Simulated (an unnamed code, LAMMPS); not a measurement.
# A ladder of settings on glassy 76SiO2-24MgO (mol %) (94 atoms), part 2 of 3

Aim: see how far forces, energy, pressure and gap of glassy 76SiO2-24MgO (mol %) (94 atoms) move when the settings change, and what each change costs. A setting counts as converged where the r.m.s. difference of forces stays under 1 % of the r.m.s. force.

unnamed code; Kohn-Sham DFT, PBE, PAW (set soft_2), plane waves.

The cell: 26 Si, 8 Mg and 60 O. The quench rate of 50 K/ps is orders of magnitude faster than experiment. The network of bonds at the start is that of the classical potential that made the cell. Only the Γ point is sampled in the main run, in a cell whose shortest periodic width is 11 Å.

So far. Step 4 (Cutoff 600 eV): Forces differ from the reference by 0.5 meV/Å r.m.s., 0.040 % of their size, well within a tolerance of 1 %; the energy by -3.7 meV/atom.

### 5. Functional PBEsol

PBEsol restores the gradient expansion of exchange for slowly varying densities and usually gives shorter bonds in solids than PBE.

This step: Kohn-Sham DFT, PBEsol, PAW (set soft_2), plane waves (unnamed code).

The input, input.yaml:

```yaml
crystal:
  lattice:
    - [10.79285, 0.0, 0.0]
    - [0.0, 10.79285, 0.0]
    - [0.0, 0.0, 10.79285]
  atoms:
    [... the 94 atom lines of step 3 ...]
kpoints:
  mp_grid: { grid: [1, 1, 1] }
hamiltonian:
  xc: pbesol
scf:
  occupations: { method: fixed }
output:
  forces: true
  stress: true
  populations: intrinsic
  dos:
    method: { smearing: { sigma: 0.08 } }
    de: 0.1
    projected: { site_lists: { Mg: [Mg], O: [O], Si: [Si] } }
  eigenvalues: true
```

Started as:

```bash
$ dft run input.yaml --threads 8 --pin off --max-ram 15872MiB --backend cpu --events-out ev --progress --plain --runs-dir out
```

Numbers of over 12 decimals in the logs are rounded to 6 here.

What it wrote:

```text
[...]
Crystal: 94 atoms, lattice volume = 1257.212 Å³
Basis set: ecut = 420 eV, 24573 PW (Γ), exchange–correlation on 150×150×150 points (8 copies of the dense FFT grid, shifted against one another)
Bands: 366, of which v1, the nominal top of the filled ones, is band 272 counted from 1 (271 counted from 0)
Symmetry: 1 space group operations
[...]
k-points: 1
[...]
SCF iter   1: F=—  HF=-65201.206064 eV  |F-HF|=—  |Δ(HF+E_count)|=         —  Δρ=1.17e-2  dr2=1.36e0  ethr=1.77e-3  ⟨swp⟩=4.0  Hψ=1435  notcnv=0  defer=92
[...]
SCF iter   9: F=—  HF=-65200.816959 eV  |F-HF|=—  |Δ(HF+E_count)|=   1.06e-6  Δρ=5.36e-6  dr2=3.09e-7  ethr=1.84e-11  ⟨swp⟩=17.0  Hψ=2425  notcnv=0
SCF iter  10: F=-65200.816959 eV  HF=-65200.816959 eV  |F-HF|=2.22e-8  |Δ(HF+E_count)|=   6.57e-8  Δρ=1.03e-6  dr2=1.64e-8  ethr=1.84e-11  ⟨swp⟩=3.0  Hψ=1137  notcnv=0
SCF 1 converged in 10 iterations: F = -65200.816959 eV  dr2 = 1.64e-8
[...]
SCF converged after 10 iterations
Free energy (F): -65200.816959 eV
[...]
Internal energy: -65200.816959 eV  (E = F + TS)
E sigma→0 (E₀):  -65200.816959 eV
Fermi energy:    4.406460 eV
[...]
Σ components = -65200.816959   (vs F -65200.816959, Δ=0.00e0)
--- Forces (eV/Å), atoms counted from 1 ---
  atom   1  Si    -1.63075291     0.53685113    -0.86576967
  atom   2  Si    -1.02870170    -2.38474474    -1.04682570
  atom   3  Si    -2.07619740     0.38675288     0.00786955
  atom   4  Si    -0.26238918    -2.16596311    -1.64240902
[...]
atom  94  O     -1.72632134     1.43399035    -2.34795324
  max |Σ_I F_I| component: 1.09e-4 eV/Å
--- Stress (GPa, compression-positive) ---
       -2.481648       0.839775       1.275745
        0.839776       0.246556      -0.743706
        1.275744      -0.743708       4.505853
  P = ⅓ Tr σ = 0.7569 GPa (7.569 kbar)
--- Band table (eV) ---
[...]
--- intrinsic populations: 94 sites ---
  site symbol       q [e]
     0     Si      2.2704
     1     Si      2.2568
     2     Si      2.2742
[...]
93      O      7.0995
  spilling = 0.000000 (of n_electrons = 544.000000)
```

Run time: 7.9 s. Hardware: 8 threads of Intel Xeon 6975P-C (Granite Rapids), shared host; peak memory 1.6 GiB; 51 s of CPU time.

Forces differ from the reference by 56 meV/Å r.m.s., 4.4 % of their size; the pressure by -2.7 GPa and the gap by -0.062 eV.

### 6. Support functions low

The cell is solved in localised support functions.

This step: Kohn-Sham DFT, PBE, PAW (set soft_2), localised support functions (low) (unnamed code).

input.yaml, the sections that differ from step 5:

```yaml
hamiltonian:
  xc: pbe
scf:
  occupations: { method: fixed }
  eigensolver: { kind: { support_functions: { accuracy: low } } }
  max_iter: 150
output:
  forces: true
  stress: true
  populations: true
  dos:
    method: { smearing: { sigma: 0.15 } }
    de: 0.1
    projected: { site_lists: { Mg: [Mg], O: [O], Si: [Si] } }
  eigenvalues: true
# crystal, kpoints: as in step 5
```

What it wrote:

```text
Warning: scf.eigensolver.kind.support_functions: disabling space-group detection — the functions' gradient is summed over unrotated k-points, so no spatial operation reduces the k-mesh or symmetrises the density; time reversal is kept, so that k and −k are solved as one point where they differ and the mesh holds both, and exact exchange and, on two spinor components, a DFT+U term hold to it where the run has them: [...]
settings of this run that can trade accuracy for cost: scf.eigensolver.kind.support_functions; scf.eigensolver.kind.support_functions.accuracy: low [...]
[...]
Crystal: 94 atoms, lattice volume = 1257.212 Å³
Basis set: ecut = 420 eV, 24573 PW (Γ), exchange–correlation on 150×150×150 points (8 copies of the dense FFT grid, shifted against one another)
Bands: 327, of which v1, the nominal top of the filled ones, is band 272 counted from 1 (271 counted from 0)
Symmetry: 1 space group operations
k-points: 1
[...]
SCF iter   1: F=—  HF=-66056.010826 eV  |F-HF|=—  |Δ(HF+E_count)|=         —  Δρ=1.15e-1  dr2=1.68e2  ethr=1.00e-1
[...]
SCF iter  12: F=—  HF=-66061.884135 eV  |F-HF|=—  |Δ(HF+E_count)|=   2.33e-3  Δρ=4.68e-5  dr2=2.61e-5  ethr=1.03e-8  κ⁻¹=3.8e-5(r=7)
SCF iter  13: F=-66061.885883 eV  HF=-66061.885882 eV  |F-HF|=5.07e-7  |Δ(HF+E_count)|=   1.75e-3  Δρ=1.36e-5  dr2=3.97e-6  ethr=4.80e-9
SCF 1 converged in 13 iterations: F = -66061.915190 eV  dr2 = 3.97e-6
[...]
output.dos: on the support functions the solved levels are converged up to 6.778 eV from the Fermi level, so that the curves end at 5.960 eV, below the run's highest bands: a larger scf.n_extra_bands or scf.max_iter (beside forces or a stress its default or more) can extend them
SCF converged after 13 iterations
Stability not checked: this state was not tested for a lower state beside it, because the mixer in use, unlike msr1, does not test its closes by its own steps (another_mixer; see scf.mixing.algorithm and scf.lower_state_search)
Free energy (F): -66061.915190 eV
[...]
Internal energy: -66061.915190 eV  (E = F + TS)
E sigma→0 (E₀):  -66061.915190 eV
Fermi energy:    4.526595 eV
[...]
Σ components = -66061.915190   (vs F -66061.915190, Δ=0.00e0)
--- Forces (eV/Å), atoms counted from 1 ---
  atom   1  Si    -1.61579557     0.50574997    -0.88049146
  atom   2  Si    -1.02364879    -2.39379332    -1.03794309
  atom   3  Si    -2.08582090     0.40041498    -0.01662220
  atom   4  Si    -0.26984085    -2.20209174    -1.60012210
[...]
atom  94  O     -1.82822634     1.45397408    -2.42698023
  max |Σ_I F_I| component: 2.65e-3 eV/Å
--- Stress (GPa, compression-positive) ---
        0.149430       0.814930       1.283533
        0.814935       2.950812      -0.747077
        1.283527      -0.747082       7.195095
  P = ⅓ Tr σ = 3.4318 GPa (34.318 kbar)
--- Band table (eV) ---
[...]
--- Löwdin populations: 94 sites ---
  site symbol       q [e]
     0     Si      2.2254
     1     Si      2.2126
     2     Si      2.2303
[...]
93      O      6.9974
  spilling = 0.012190 (of n_electrons = 544.000000)
[...]
```

Elapsed: 61 s, on 8 threads; peak memory 2.8 GiB.

The program notes that the band table was not solved further than the SCF left it and it switched symmetry off.

Keys that differ from the reference: support_functions.accuracy = "low" and scf.max_iter = 150.

Forces differ from the reference by 0.61 meV/Å r.m.s., 0.049 % of their size, well within a tolerance of 1 %; the energy by -4.8 meV/atom. It took 61 s and 13 cycles; the reference's time can't be set against it, since the two runs asked for unlike analyses.

### 7. Cutoff 300 eV

A lower cutoff means fewer plane waves; the question is what that does to the forces. It goes from 420 to 300 eV.

This step: Kohn-Sham DFT, PBE, PAW (set soft_2), plane waves (unnamed code).

Changes to input.yaml since step 6:

```diff
@@ -13,4 +13,2 @@
   occupations: { method: fixed }
-  eigensolver: { kind: { support_functions: { accuracy: low } } }
-  max_iter: 150
 output:
@@ -24 +22,3 @@
   eigenvalues: true
+basis:
+  ecutwfc: "300 eV"
```

What it wrote:

```text
Warning: basis.ecutwfc = 300 eV is below the records' recommended 420 eV, and the density's cutoff is lower with it unless basis.ecutrho_ratio is high enough to keep the records' density cutoff: compare with a run at a higher cutoff
[...]
Crystal: 94 atoms, lattice volume = 1257.212 Å³
Basis set: ecut = 300 eV, 14795 PW (Γ), exchange–correlation on 128×128×128 points (8 copies of the dense FFT grid, shifted against one another)
Bands: 366, of which v1, the nominal top of the filled ones, is band 272 counted from 1 (271 counted from 0)
Symmetry: 1 space group operations
[...]
k-points: 1
[...]
SCF iter   1: F=—  HF=-66033.554920 eV  |F-HF|=—  |Δ(HF+E_count)|=         —  Δρ=1.82e-2  dr2=1.09e0  ethr=1.77e-3  ⟨swp⟩=5.0  Hψ=1296  notcnv=0  defer=92
[...]
SCF iter  10: F=-66033.583276 eV  HF=-66033.583276 eV  |F-HF|=9.09e-9  |Δ(HF+E_count)|=   3.04e-9  Δρ=1.30e-6  dr2=2.38e-8  ethr=1.84e-11  ⟨swp⟩=3.0  Hψ=1115  notcnv=0
SCF 1 converged in 10 iterations: F = -66033.583276 eV  dr2 = 2.38e-8
[...]
SCF converged after 10 iterations
Free energy (F): -66033.583276 eV
[...]
Internal energy: -66033.583276 eV  (E = F + TS)
E sigma→0 (E₀):  -66033.583276 eV
Fermi energy:    4.521159 eV
[...]
--- Forces (eV/Å), atoms counted from 1 ---
  atom   1  Si    -1.62628309     0.48806032    -0.87548456
  atom   2  Si    -1.01777404    -2.37881198    -1.03152743
  atom   3  Si    -2.11162669     0.43304180    -0.02918084
  atom   4  Si    -0.23102865    -2.19662456    -1.60619328
  atom   5  Si     2.57285676    -1.05624838    -1.14566679
  atom   6  Si    -0.34870751    -1.29175750     0.32827692
  atom   7  Si     0.43671820     0.64766152     3.84092494
  atom   8  Si    -2.95698866     0.16604788     0.43427899
  atom   9  Si     1.78826979     0.56669073    -0.07319020
  atom  10  Si    -3.25413715    -0.90856210    -4.94254757
  atom  11  Si    -0.35414832    -1.74913521    -0.33195464
  atom  12  Si     4.90220927    -0.40950589     0.80941963
  atom  13  Si    -0.92142883     1.25727208    -1.42278584
  atom  14  Si    -2.26310329    -2.03622837     0.59859668
[...]
atom  93  O      0.68142016     0.11498649     0.51335425
  atom  94  O     -1.82135606     1.44887292    -2.44943915
  max |Σ_I F_I| component: 4.10e-4 eV/Å
--- Stress (GPa, compression-positive) ---
        0.213841       0.805337       1.298456
        0.805340       2.993912      -0.751998
        1.298452      -0.752000       7.182098
  P = ⅓ Tr σ = 3.4633 GPa (34.633 kbar)
--- Band table (eV) ---
[...]
--- Löwdin populations: 94 sites ---
  site symbol       q [e]
     0     Si      2.2094
     1     Si      2.1964
     2     Si      2.2140
[...]
93      O      7.0110
  spilling = 0.011406 (of n_electrons = 544.000000)
```

Elapsed: 4.7 s, on 8 threads; peak memory 1.2 GiB.

The program notes that the cutoff lies under the one recommended for these potentials.

Forces differ from the reference by 18 meV/Å r.m.s., 1.4 % of their size, over a tolerance of 1 %; the energy by +297 meV/atom, the pressure by +0.040 GPa and the gap by -0.034 eV. The setting is coarser than the default on purpose.

### 8. Functional RPBE

This functional strengthens the gradient correction of exchange, which tends to weaken binding against PBE.

This step: Kohn-Sham DFT, RPBE, PAW (set soft_2), plane waves (unnamed code).

Changes to input.yaml since step 7:

```diff
@@ -10,3 +10,3 @@
 hamiltonian:
-  xc: pbe
+  xc: rpbe
 scf:
@@ -22,3 +22 @@
   eigenvalues: true
-basis:
-  ecutwfc: "300 eV"
```

What it wrote:

```text
[...]
Crystal: 94 atoms, lattice volume = 1257.212 Å³
Basis set: ecut = 420 eV, 24573 PW (Γ), exchange–correlation on 150×150×150 points (8 copies of the dense FFT grid, shifted against one another)
Bands: 366, of which v1, the nominal top of the filled ones, is band 272 counted from 1 (271 counted from 0)
Symmetry: 1 space group operations
[...]
k-points: 1
[...]
SCF iter   1: F=—  HF=-66268.988623 eV  |F-HF|=—  |Δ(HF+E_count)|=         —  Δρ=4.33e-3  dr2=2.93e-1  ethr=1.77e-3  ⟨swp⟩=4.0  Hψ=1399  notcnv=0  defer=92
[...]
SCF iter   8: F=—  HF=-66268.947252 eV  |F-HF|=—  |Δ(HF+E_count)|=   4.25e-6  Δρ=1.00e-5  dr2=1.08e-6  ethr=7.21e-10  ⟨swp⟩=2.0  Hψ=481  notcnv=0  defer=91
SCF iter   9: F=-66268.947253 eV  HF=-66268.947253 eV  |F-HF|=7.71e-8  |Δ(HF+E_count)|=   6.13e-7  Δρ=2.57e-6  dr2=8.80e-8  ethr=1.84e-11  ⟨swp⟩=15.0  Hψ=2750  notcnv=0
SCF 1 converged in 9 iterations: F = -66268.947253 eV  dr2 = 8.80e-8
[...]
SCF converged after 9 iterations
Free energy (F): -66268.947253 eV
[...]
Internal energy: -66268.947253 eV  (E = F + TS)
E sigma→0 (E₀):  -66268.947253 eV
Fermi energy:    4.725426 eV
[...]
Σ components = -66268.947253   (vs F -66268.947253, Δ=0.00e0)
--- Forces (eV/Å), atoms counted from 1 ---
  atom   1  Si    -1.61852436     0.48841635    -0.88557748
  atom   2  Si    -1.01684324    -2.39357386    -1.04787396
  atom   3  Si    -2.11587183     0.43600068    -0.03883112
  atom   4  Si    -0.27410080    -2.25412668    -1.59562138
[...]
atom  94  O     -1.93139863     1.46661348    -2.52932575
  max |Σ_I F_I| component: 1.93e-4 eV/Å
--- Stress (GPa, compression-positive) ---
        3.270642       0.760141       1.313734
        0.760143       6.111613      -0.727452
        1.313731      -0.727456      10.332808
  P = ⅓ Tr σ = 6.5717 GPa (65.717 kbar)
--- Band table (eV) ---
[...]
--- Löwdin populations: 94 sites ---
  site symbol       q [e]
     0     Si      2.2048
     1     Si      2.1930
     2     Si      2.2100
[...]
93      O      7.0095
  spilling = 0.012074 (of n_electrons = 544.000000)
```

It took 7.6 s on 8 threads; peak memory 1.6 GiB; 49 s of CPU time.

Forces differ from the reference by 61 meV/Å r.m.s., 4.8 % of their size; the pressure by +3.1 GPa and the gap by +0.15 eV.

### 9. Accuracy high

The program's preset is set to high. The cutoff stays at 420 eV, so this doesn't test the plane-wave basis.

This step: Kohn-Sham DFT, PBE, PAW (set soft_2), plane waves (unnamed code).

input.yaml, the sections that differ from step 8:

```yaml
hamiltonian:
  xc: pbe
output:
  forces: true
  stress: true
  populations: intrinsic
  dos:
    method: { smearing: { sigma: 0.1 } }
    de: 0.1
    projected: { site_lists: { Mg: [Mg], O: [O], Si: [Si] } }
  eigenvalues: true
accuracy: high
# crystal, kpoints, scf: as in step 8
```

What it wrote:

```text
[...]
Crystal: 94 atoms, lattice volume = 1257.212 Å³
Basis set: ecut = 420 eV, 24573 PW (Γ), exchange–correlation on 180×180×180 points (8 copies of the dense FFT grid, shifted against one another)
Bands: 366, of which v1, the nominal top of the filled ones, is band 272 counted from 1 (271 counted from 0)
Symmetry: 1 space group operations
[...]
k-points: 1
[...]
SCF iter   1: F=—  HF=-66061.474310 eV  |F-HF|=—  |Δ(HF+E_count)|=         —  Δρ=2.28e-3  dr2=1.08e-1  ethr=1.77e-3  ⟨swp⟩=4.0  Hψ=1399  notcnv=0  defer=92
[...]
SCF iter  11: F=—  HF=-66061.462350 eV  |F-HF|=—  |Δ(HF+E_count)|=   6.21e-9  Δρ=3.59e-7  dr2=1.58e-9  ethr=2.39e-12  ⟨swp⟩=2.0  Hψ=517  notcnv=0
SCF iter  12: F=-66061.462350 eV  HF=-66061.462350 eV  |F-HF|=1.16e-10  |Δ(HF+E_count)|=   1.43e-9  Δρ=1.37e-7  dr2=2.37e-10  ethr=1.00e-12  ⟨swp⟩=5.0  Hψ=1392  notcnv=0
SCF 1 converged in 12 iterations: F = -66061.462350 eV  dr2 = 2.37e-10
[...]
SCF converged after 12 iterations
Free energy (F): -66061.462350 eV
[...]
Internal energy: -66061.462350 eV  (E = F + TS)
E sigma→0 (E₀):  -66061.462350 eV
Fermi energy:    4.526194 eV
[...]
Σ components = -66061.462350   (vs F -66061.462350, Δ=0.00e0)
--- Forces (eV/Å), atoms counted from 1 ---
  atom   1  Si    -1.61538583     0.50532578    -0.88054796
  atom   2  Si    -1.02295107    -2.39345049    -1.03747282
  atom   3  Si    -2.08571370     0.39976765    -0.01673765
  atom   4  Si    -0.26998992    -2.20146007    -1.59946133
[...]
atom  94  O     -1.82858452     1.45356312    -2.42675862
  max |Σ_I F_I| component: 1.24e-5 eV/Å
--- Stress (GPa, compression-positive) ---
        0.142921       0.813794       1.283431
        0.813796       2.942562      -0.747486
        1.283427      -0.747488       7.184979
  P = ⅓ Tr σ = 3.4235 GPa (34.235 kbar)
--- Band table (eV) ---
[...]
--- intrinsic populations: 94 sites ---
  site symbol       q [e]
     0     Si      2.2435
     1     Si      2.2311
     2     Si      2.2480
[...]
93      O      7.1105
  spilling = 0.000000 (of n_electrons = 544.000000)
```

Wall time 9.4 s (8 threads); peak memory 1.8 GiB; 61 s of CPU time.

Forces differ from the reference by 0.018 meV/Å r.m.s., 0.0014 % of their size, well within a tolerance of 1 %.

### 10. JTH PAW set (1380 eV)

The potentials are swapped, which tests an error that a higher cutoff doesn't remove. Both sets freeze the same number of core electrons. Besides, the cutoff goes from 420 to 1380 eV.

This step: Kohn-Sham DFT, PBE, PAW (jth set), plane waves (unnamed code).

input.yaml, the sections that differ from step 9:

```yaml
hamiltonian:
  xc: pbe
  pseudopotentials: { kind: paw, source: jth }
output:
  forces: true
  stress: true
  populations: true
  dos:
    method: { smearing: { sigma: 0.15 } }
    de: 0.1
    projected: { site_lists: { Mg: [Mg], O: [O], Si: [Si] } }
  eigenvalues: true
# crystal, kpoints, scf: as in step 9
# accuracy: removed
```

What it wrote:

```text
Warning: <dir> the checks of this Si dataset prove no rule for summing its radial tables, as where they were carried onto another mesh than they were made on, and Gregory's rule is taken, under which a leading mesh point left out moves its sums only by what lay on the interval it spanned. [...]
Warning: <dir> the checks of this Mg dataset prove no rule for summing its radial tables, as where they were carried onto another mesh than they were made on, and Gregory's rule is taken, under which a leading mesh point left out moves its sums only by what lay on the interval it spanned. [...]
Warning: <dir> the checks of this O dataset prove no rule for summing its radial tables, as where they were carried onto another mesh than they were made on, and Gregory's rule is taken, under which a leading mesh point left out moves its sums only by what lay on the interval it spanned. [...]
[...]
Crystal: 94 atoms, lattice volume = 1257.212 Å³
Basis set: ecut = 1380 eV, 146173 PW (Γ), exchange–correlation on 324×324×324 points (8 copies of the dense FFT grid, shifted against one another)
Bands: 366, of which v1, the nominal top of the filled ones, is band 272 counted from 1 (271 counted from 0)
Symmetry: 1 space group operations
[...]
k-points: 1
[...]
SCF iter   1: F=—  HF=-66115.510901 eV  |F-HF|=—  |Δ(HF+E_count)|=         —  Δρ=1.16e-1  dr2=1.72e2  ethr=3.10e-3  ⟨swp⟩=5.0  Hψ=1733  notcnv=0  defer=92
[...]
SCF iter  12: F=—  HF=-66062.237423 eV  |F-HF|=—  |Δ(HF+E_count)|=   1.18e-6  Δρ=3.68e-6  dr2=1.67e-7  ethr=1.45e-10  ⟨swp⟩=4.0  Hψ=1018  notcnv=0  defer=92
SCF iter  13: F=-66062.237423 eV  HF=-66062.237423 eV  |F-HF|=1.54e-8  |Δ(HF+E_count)|=   1.55e-7  Δρ=2.28e-6  dr2=5.35e-8  ethr=1.84e-11  ⟨swp⟩=28.0  Hψ=3758  notcnv=0
SCF 1 converged in 13 iterations: F = -66062.237423 eV  dr2 = 5.35e-8
[...]
SCF converged after 13 iterations
Free energy (F): -66062.237423 eV
[...]
Internal energy: -66062.237423 eV  (E = F + TS)
E sigma→0 (E₀):  -66062.237423 eV
Fermi energy:    4.627049 eV
[...]
Σ components = -66062.237423   (vs F -66062.237423, Δ=0.00e0)
--- Forces (eV/Å), atoms counted from 1 ---
  atom   1  Si    -1.61944175     0.55093445    -0.90740291
  atom   2  Si    -1.06414483    -2.42065755    -1.04203116
  atom   3  Si    -2.04276376     0.31735339     0.02568504
  atom   4  Si    -0.31994956    -2.13738704    -1.54491147
[...]
atom  94  O     -1.71906726     1.36190429    -2.21466877
  max |Σ_I F_I| component: 1.00e-4 eV/Å
--- Stress (GPa, compression-positive) ---
       -1.300819       0.875434       1.234106
        0.875434       1.596250      -0.761288
        1.234106      -0.761288       5.794902
  P = ⅓ Tr σ = 2.0301 GPa (20.301 kbar)
--- Band table (eV) ---
[...]
--- Löwdin populations: 94 sites ---
  site symbol       q [e]
     0     Si      2.1723
     1     Si      2.1634
     2     Si      2.1770
[...]
93      O      6.8473
  spilling = 0.009982 (of n_electrons = 544.000000)
```

The job ended after 48 s (8 threads; peak memory 9.6 GiB; 5.6 min of CPU time).

Notices of the run: radial quadrature taken.

Keys that differ from the reference: hamiltonian.pseudopotentials.kind = "paw" and hamiltonian.pseudopotentials.source = "jth".

Forces differ from the reference by 77 meV/Å r.m.s., 6.1 % of their size; the pressure by -1.4 GPa and the gap by -0.0051 eV. It took 48 s and 13 cycles; the reference's time can't be set against it, since the two runs asked for unlike analyses.

[end of part 2 of 3]

[Logs are printed without paths, hosts, clocks, repeated set-up lines and the standing remarks that a program may print on its own settings, such as how far it seeks lower states.]

[Hosts, paths, dates, database ids (printed as entryN), source tags and the programs' standing remarks are cut or masked in the printed files.]
